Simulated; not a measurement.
## puckered GeS bilayer, AB: gap against displacement field D/eps0, fitted and tested on a withheld row

System: puckered GeS bilayer, AB, 4 Ge and 4 S in the cell. Cell as run: a = 4.295, b = 3.693, c = 45.868 Å, angles 90.0, 90.0, 90.0°, 8 atoms. From the study “The puckered GeS bilayer (AB) between two gates”.

Method: plane-wave DFT, PBE-D3(BJ), built-in PAW; response to a displacement field between two gates. The program's warnings: dispersion switch in reach and xc potential rough in thin density. Spin-orbit coupling is left out.

The smaller of the gaps on the path and on the k-mesh, counted as 0 under 0.03 eV.

The table, with one value held back:

```tsv
displacement field D/eps0 (V/nm)	gap (eV)
-1.8095	1.4389
0	1.4497
0.90476	1.4469
1.8095	1.4389
2.7143	?
3.619	1.4013
```

Fit the rows given and predict the gap at displacement field D/eps0 = 2.7143 V/nm.

**Law.** A field shifts band edges to first order where they sit on different layers and to second order through mixing, so the gap is fitted as a parabola in the field. In symbols, E_g = c0 + c1 D + c2 D², with gap in eV.

**Fit.** Least squares on 5 rows gives c0 = 1.45033, c1 = -1.8842e-4 and c2 = -0.0036707.

```tsv
displacement field D/eps0 (V/nm)	computed	fit	computed − fit
-1.8095	1.4389	1.43865	0.00025
0	1.4497	1.45033	-0.00063
0.90476	1.4469	1.44715	-0.00025
1.8095	1.4389	1.43797	0.00093
3.619	1.4013	1.40157	-0.00027
```

The linear term is -1.9e-4 eV per V/nm and the quadratic one -0.00367 eV per (V/nm)².

**Prediction.** At displacement field D/eps0 = 2.7143 V/nm the law predicts 1.42277 eV. The computed value is 1.4257 eV, 0.00293 above the prediction (0.2 % of it). The row lies between fitted rows, so this is an interpolation. The miss is 5.4 times the rms residual of the fit, 0.00054.

So the prediction fails: the law follows the fitted rows but not this one.

Wall times in the study that this comes from, which may hold more runs than are used here (PBE-D3(BJ), GeS, 8 atoms, k-mesh 16×20×1, cutoff 420 eV), all on 4 threads of AMD EPYC 9R45 (Zen 5), shared host:

| run | runs | wall time |
| --- | --- | --- |
| SCF, bands and DOS | 3 | 49 to 56 s each |
| SCF and bands | 3 | 52 to 54 s each |

[Logs are printed without paths, hosts, clocks, repeated set-up lines and the standing remarks that a program may print on its own settings, such as how far it seeks lower states.]

[Hosts, paths, dates, database ids (printed as entryN), source tags and the programs' standing remarks are cut or masked in the printed files.]

[Maps of the electrostatic potential energy from the program leave out the sawtooth potential of an applied field or a dipole correction, so their vacuum need not be flat; planar profiles and work functions include it.]
